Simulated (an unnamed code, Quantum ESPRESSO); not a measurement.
# honeycomb ZnO, 1 layer: response to a perpendicular field, part 2 of 5

How does honeycomb ZnO, 1 layer respond to a gate-like field without added charge?

Quantum ESPRESSO 7.5; plane-wave DFT, PBE, GBRV ultrasoft pseudopotentials; geometry and cross-check by the unnamed code with PAW datasets.

So far: The structure; Geometry from the unnamed code.

**3. Self-consistent run: no field**

The zero-field run is the reference. tefield and dipfield are on already, so that all runs share k-points and boundary.

Level of this step: plane-wave DFT, PBE, GBRV ultrasoft pseudopotentials (Quantum ESPRESSO 7.5).

Input file f0.in:

```
&control
  prefix = 'f0'
  outdir = './out'
  pseudo_dir = './pseudo'
  calculation = 'scf'
  tprnfor = .true.
  tefield = .true.
  dipfield = .true.
/
&system
  ibrav = 0
  nat = 2
  ntyp = 2
  ecutwfc = 40
  ecutrho = 200
  occupations = 'smearing'
  smearing = 'fd'
  degauss = 0.004
  edir = 3
  emaxpos = 0.97
  eopreg = 0.04
  eamp = 0.0
/
&electrons
  conv_thr = 1e-09
  mixing_beta = 0.4
  electron_maxstep = 120
  mixing_mode = 'plain'
/
ATOMIC_SPECIES
  O   15.9990  o_pbe_v1.2.uspp.F.UPF
  Zn  65.3800  zn_pbe_v1.uspp.F.UPF
CELL_PARAMETERS angstrom
  3.27765613452329 -0.00000000000000 0.00000000000000
  -1.63882806726165 2.83853347736708 0.00000000000000
  0.00000000000000 0.00000000000000 17.00000000000000
ATOMIC_POSITIONS crystal
  O   0.666666666667 0.333333333333 0.499999958694
  Zn  0.333333333333 0.666666666667 0.500000041306
K_POINTS automatic
  12 12 1 0 0 0
```

Launch:

```bash
> OMP_NUM_THREADS=1 mpirun -n 4 pw.x -nk 4 -in f0.in > f0.out
```

What it wrote:

```text
Program PWSCF v.7.5 starts
[citation notice left out]

     Parallel version (MPI & OpenMP), running on       4 processor cores
     Number of MPI processes:                 4
     Threads/MPI process:                     1

     MPI processes distributed on     1 nodes
[...]
Current dimensions of program PWSCF are:
     Max number of different atomic species (ntypx) = 10
     Max number of k-points (npk) =  40000
     Max angular momentum in pseudopotentials (lmaxx) =  4
     Presently no symmetry can be used with electric field

     K-points division:     npool     =       4
     Subspace diagonalization in iterative solution of the eigenvalue problem:
     a serial algorithm will be used

     G-vector sticks info
     --------------------
     sticks:   dense  smooth     PW     G-vecs:    dense   smooth      PW
     Sum         517     421    151                50821    36573    7149

     Using Slab Decomposition

     bravais-lattice index     =            0
     lattice parameter (alat)  =       6.1939  a.u.
     unit-cell volume          =    1067.3404 (a.u.)^3
     number of atoms/cell      =            2
     number of atomic types    =            2
     number of electrons       =        26.00
     number of Kohn-Sham states=           17
     kinetic-energy cutoff     =      40.0000  Ry
     charge density cutoff     =     200.0000  Ry
     scf convergence threshold =      1.0E-09
     mixing beta               =       0.4000
     number of iterations used =            8  plain     mixing
     Exchange-correlation= SLA  PW   PBE  PBE
                           (   1   4   3   4   0   0   0)

     celldm(1)=   6.193872  celldm(2)=   0.000000  celldm(3)=   0.000000
     celldm(4)=   0.000000  celldm(5)=   0.000000  celldm(6)=   0.000000

     crystal axes: (cart. coord. in units of alat)
               a(1) = (   1.000000  -0.000000   0.000000 )
               a(2) = (  -0.500000   0.866025   0.000000 )
               a(3) = (   0.000000   0.000000   5.186633 )

     reciprocal axes: (cart. coord. in units 2 pi/alat)
               b(1) = (  1.000000  0.577350 -0.000000 )
               b(2) = (  0.000000  1.154701 -0.000000 )
               b(3) = ( -0.000000 -0.000000  0.192803 )

     PseudoPot. # 1 for O  read from file:
     ./pseudo/o_pbe_v1.2.uspp.F.UPF
     Pseudo is Ultrasoft + core correction, Zval =  6.0
     Generated by new atomic code, or converted to UPF format
     Using radial grid of  737 points,  5 beta functions with:
                l(1) =   0
                l(2) =   0
                l(3) =   1
                l(4) =   1
                l(5) =   2
     Q(r) pseudized with  8 coefficients,  rinner =    0.900   0.900   0.900
                                                       0.900   0.900

     PseudoPot. # 2 for Zn read from file:
     ./pseudo/zn_pbe_v1.uspp.F.UPF
     Pseudo is Ultrasoft, Zval = 20.0
     Generated by new atomic code, or converted to UPF format
     Using radial grid of  943 points,  6 beta functions with:
                l(1) =   0
                l(2) =   0
                l(3) =   1
                l(4) =   1
                l(5) =   2
                l(6) =   2
     Q(r) pseudized with  8 coefficients,  rinner =    1.100   1.100   1.100
                                                       1.100   1.100

     atomic species   valence    mass     pseudopotential
     O                 6.00    15.99900     O ( 1.00)
     Zn               20.00    65.38000     Zn( 1.00)

     No symmetry found

   Cartesian axes

     site n.     atom                  positions (alat units)
         1        O      tau(   1) = (   0.5000000   0.2886751   2.5933164  )
         2        Zn     tau(   2) = (  -0.0000000   0.5773503   2.5933168  )

     number of k points=    74  Fermi-Dirac smearing, width (Ry)=  0.0040
                       cart. coord. in units 2pi/alat
        k(    1) = (   0.0000000   0.0000000   0.0000000), wk =   0.0138889
        k(    2) = (   0.0000000   0.0962250   0.0000000), wk =   0.0277778
        k(    3) = (   0.0000000   0.1924501   0.0000000), wk =   0.0277778
        k(    4) = (   0.0000000   0.2886751   0.0000000), wk =   0.0277778
        k(    5) = (   0.0000000   0.3849002   0.0000000), wk =   0.0277778
        k(    6) = (   0.0000000   0.4811252   0.0000000), wk =   0.0277778
        k(    7) = (   0.0000000  -0.5773503   0.0000000), wk =   0.0138889
        k(    8) = (   0.0833333   0.0481125   0.0000000), wk =   0.0277778
        k(    9) = (   0.0833333   0.1443376   0.0000000), wk =   0.0277778
        k(   10) = (   0.0833333   0.2405626   0.0000000), wk =   0.0277778
[...]
k(   74) = (  -0.5000000  -0.8660254   0.0000000), wk =   0.0138889

     Dense  grid:    50821 G-vectors     FFT dimensions: (  27,  27, 150)

     Smooth grid:    36573 G-vectors     FFT dimensions: (  25,  25, 135)

     Initial potential from superposition of free atoms

     starting charge      25.9999, renormalised to      26.0000

     negative rho (up, down):  5.516E-04 0.000E+00

     Adding external electric field

     Computed dipole along edir(3) :
        Dipole                0.0000 Ry au,          0.0000 Debye
        Dipole field          0.0000 Ry au,

        Potential amp.       -0.0000 Ry
        Total length         30.8403 bohr

     Starting wfcs are   17 randomized atomic wfcs

     Self-consistent Calculation

     iteration #  1     ecut=    40.00 Ry     beta= 0.40
     Davidson diagonalization with overlap
     ethr =  1.00E-02,  avg # of iterations =  6.6

     negative rho (up, down):  4.806E-04 0.000E+00

     Adding external electric field

     Computed dipole along edir(3) :
        Dipole                0.0001 Ry au,          0.0002 Debye
        Dipole field          0.0000 Ry au,

        Potential amp.       -0.0001 Ry
        Total length         30.8403 bohr

     total energy              =    -493.72278927 Ry
     estimated scf accuracy    <       0.57157945 Ry

     iteration #  2     ecut=    40.00 Ry     beta= 0.40
[...]
negative rho (up, down):  4.643E-04 0.000E+00

[...]
Dipole                0.0001 Ry au,          0.0001 Debye
[...]
total energy              =    -493.87126099 Ry
     estimated scf accuracy    <       0.08604561 Ry

     iteration #  3     ecut=    40.00 Ry     beta= 0.40
[...]
negative rho (up, down):  5.259E-04 0.000E+00

[...]
Dipole                0.0000 Ry au,          0.0001 Debye
[...]
total energy              =    -493.88234523 Ry
     estimated scf accuracy    <       0.00637835 Ry

     iteration #  4     ecut=    40.00 Ry     beta= 0.40
[...]
c_bands:  1 eigenvalues not converged
[...]
negative rho (up, down):  5.361E-04 0.000E+00

[...]
Dipole                0.0000 Ry au,          0.0000 Debye
[...]
total energy              =    -493.88271011 Ry
     estimated scf accuracy    <       0.00019854 Ry

     iteration #  5     ecut=    40.00 Ry     beta= 0.40
[...]
negative rho (up, down):  5.217E-04 0.000E+00

[...]
Dipole                0.0000 Ry au,          0.0000 Debye
[...]
total energy              =    -493.88273478 Ry
     estimated scf accuracy    <       0.00001879 Ry

     iteration #  6     ecut=    40.00 Ry     beta= 0.40
[...]
negative rho (up, down):  5.226E-04 0.000E+00

[...]
Dipole                0.0000 Ry au,          0.0000 Debye
[...]
total energy              =    -493.88273921 Ry
     estimated scf accuracy    <       0.00000394 Ry

     iteration #  7     ecut=    40.00 Ry     beta= 0.40
[...]
negative rho (up, down):  5.226E-04 0.000E+00

[...]
Dipole                0.0000 Ry au,          0.0000 Debye
[...]
total energy              =    -493.88273951 Ry
     estimated scf accuracy    <       0.00000036 Ry

     iteration #  8     ecut=    40.00 Ry     beta= 0.40
[...]
negative rho (up, down):  5.232E-04 0.000E+00

[...]
Dipole                0.0000 Ry au,          0.0000 Debye
[...]
total energy              =    -493.88273957 Ry
     estimated scf accuracy    <       0.00000003 Ry

     iteration #  9     ecut=    40.00 Ry     beta= 0.40
[...]
negative rho (up, down):  5.237E-04 0.000E+00

[...]
Dipole                0.0000 Ry au,          0.0000 Debye
[...]
total energy              =    -493.88273957 Ry
     estimated scf accuracy    <          5.4E-09 Ry

     iteration # 10     ecut=    40.00 Ry     beta= 0.40
[...]
negative rho (up, down):  5.248E-04 0.000E+00

[...]
Dipole                0.0000 Ry au,          0.0000 Debye
[...]
End of self-consistent calculation

          k = 0.0000 0.0000 0.0000 (  4613 PWs)   bands (ev):

  -126.8880 -81.2260 -81.0015 -81.0015 -20.5542  -9.2836  -9.2836  -7.8599
    -7.8489  -7.8489  -5.6401  -3.1137  -3.1137  -1.4195   1.3140   1.6659
     2.7339

          k = 0.0000 0.0962 0.0000 (  4565 PWs)   bands (ev):

  -126.8880 -81.2260 -81.0016 -81.0015 -20.5224  -9.2960  -9.2372  -7.9021
    -7.8516  -7.8516  -5.5224  -3.5119  -3.2329  -1.0271   1.4034   1.8015
     2.8796

          k = 0.0000 0.1925 0.0000 (  4543 PWs)   bands (ev):

  -126.8879 -81.2260 -81.0020 -81.0016 -20.4346  -9.3155  -9.1030  -8.0273
    -7.8591  -7.8295  -5.2156  -4.2885  -3.5583  -0.2585   1.6591   2.2044
     3.2628

          k = 0.0000 0.2887 0.0000 (  4545 PWs)   bands (ev):

  -126.8879 -81.2259 -81.0025 -81.0018 -20.3121  -9.3020  -8.8988  -8.1658
    -7.8693  -7.7997  -5.1435  -4.8143  -4.0074   0.6216   2.0441   2.8651
     3.7814

          k = 0.0000 0.3849 0.0000 (  4571 PWs)   bands (ev):

  -126.8879 -81.2259 -81.0030 -81.0019 -20.1866  -9.2220  -8.6613  -8.2799
    -7.8794  -7.7671  -5.9559  -4.4739  -4.4177   1.5557   2.4995   3.7696
     4.5232

          k = 0.0000 0.4811 0.0000 (  4568 PWs)   bands (ev):

  -126.8879 -81.2259 -81.0033 -81.0020 -20.0927  -9.0911  -8.4560  -8.3525
    -7.8869  -7.7336  -6.5944  -4.8379  -4.1239   2.4668   2.9307   4.8134
     5.2118

[...]
the Fermi energy is    -2.2404 ev

!    total energy              =    -493.88273959 Ry
     estimated scf accuracy    <          2.8E-10 Ry
     smearing contrib. (-TS)   =      -0.00000000 Ry
     internal energy E=F+TS    =    -493.88273959 Ry

     The total energy is F=E-TS. E is the sum of the following terms:
     one-electron contribution =   -1543.69269944 Ry
     hartree contribution      =     771.19532289 Ry
     xc contribution           =     -49.52693610 Ry
     ewald contribution        =     328.14157307 Ry
     electric field correction =       0.00000000 Ry

     convergence has been achieved in  10 iterations

     negative rho (up, down):  5.248E-04 0.000E+00

     Forces acting on atoms (cartesian axes, Ry/au):

     atom    1 type  1   force =     0.00000012    0.00000011    0.00000021
     atom    2 type  2   force =    -0.00000012   -0.00000011   -0.00000021

     Total force =     0.000000     Total SCF correction =     0.000001
     SCF correction compared to forces is large: reduce conv_thr to get better values

[...]
=------------------------------------------------------------------------------=
   JOB DONE.
=------------------------------------------------------------------------------=
```

Numbers from this step:

- free energy: -6719.6170 eV
- Fermi energy: -2.240 eV
- dipole along the normal: 0 e·Å
- valence top, on the run's zero: -3.114 eV
- conduction bottom, on the run's zero: -1.419 eV
- gap by band count: 1.694 eV

The run needed 10 iterations to bring the estimated error under 1e-09 Ry.

**4. Potential by pp.x**

plot_num = 11 writes the bare and Hartree potential. It leaves out exchange and correlation, which fade slowly, so it flattens close to the surface.

Input file f0.pot.in:

```
&inputpp
  prefix = 'f0'
  outdir = './out'
  filplot = 'f0.pot.dat'
  plot_num = 11
/
```

Launch:

```bash
> OMP_NUM_THREADS=1 mpirun -n 4 pp.x -in f0.pot.in > f0.pot.out
```

This step gave:

```
slope of the potential above                                          : 2.88e-5 eV/Å
upper vacuum line continued to the top atoms, over the valence top    : 5.213 eV
slope of the potential below                                          : -2.68e-5 eV/Å
lower vacuum line continued to the bottom atoms, over the valence top : 5.213 eV
vacuum level at the upper face over the valence top of the mesh       : 5.213 eV
vacuum level at the lower face over the valence top of the mesh       : 5.213 eV
```

The vacuum is flat to 0.1 meV/Å, so its level is well defined. Inside the slab the curve depends on the local part of the pseudopotentials; only the vacuum level has a meaning of its own.

(Part 2 of 5 ends here.)

[Logs are printed without paths, hosts, clocks, repeated set-up lines and the standing remarks that a program may print on its own settings, such as how far it seeks lower states.]

[Hosts, paths, dates, database ids (printed as entryN), source tags and the programs' standing remarks are cut or masked in the printed files.]

[Maps of the electrostatic potential energy from the unnamed code leave out the sawtooth potential of an applied field or a dipole correction, so their vacuum need not be flat; planar profiles and work functions include it.]
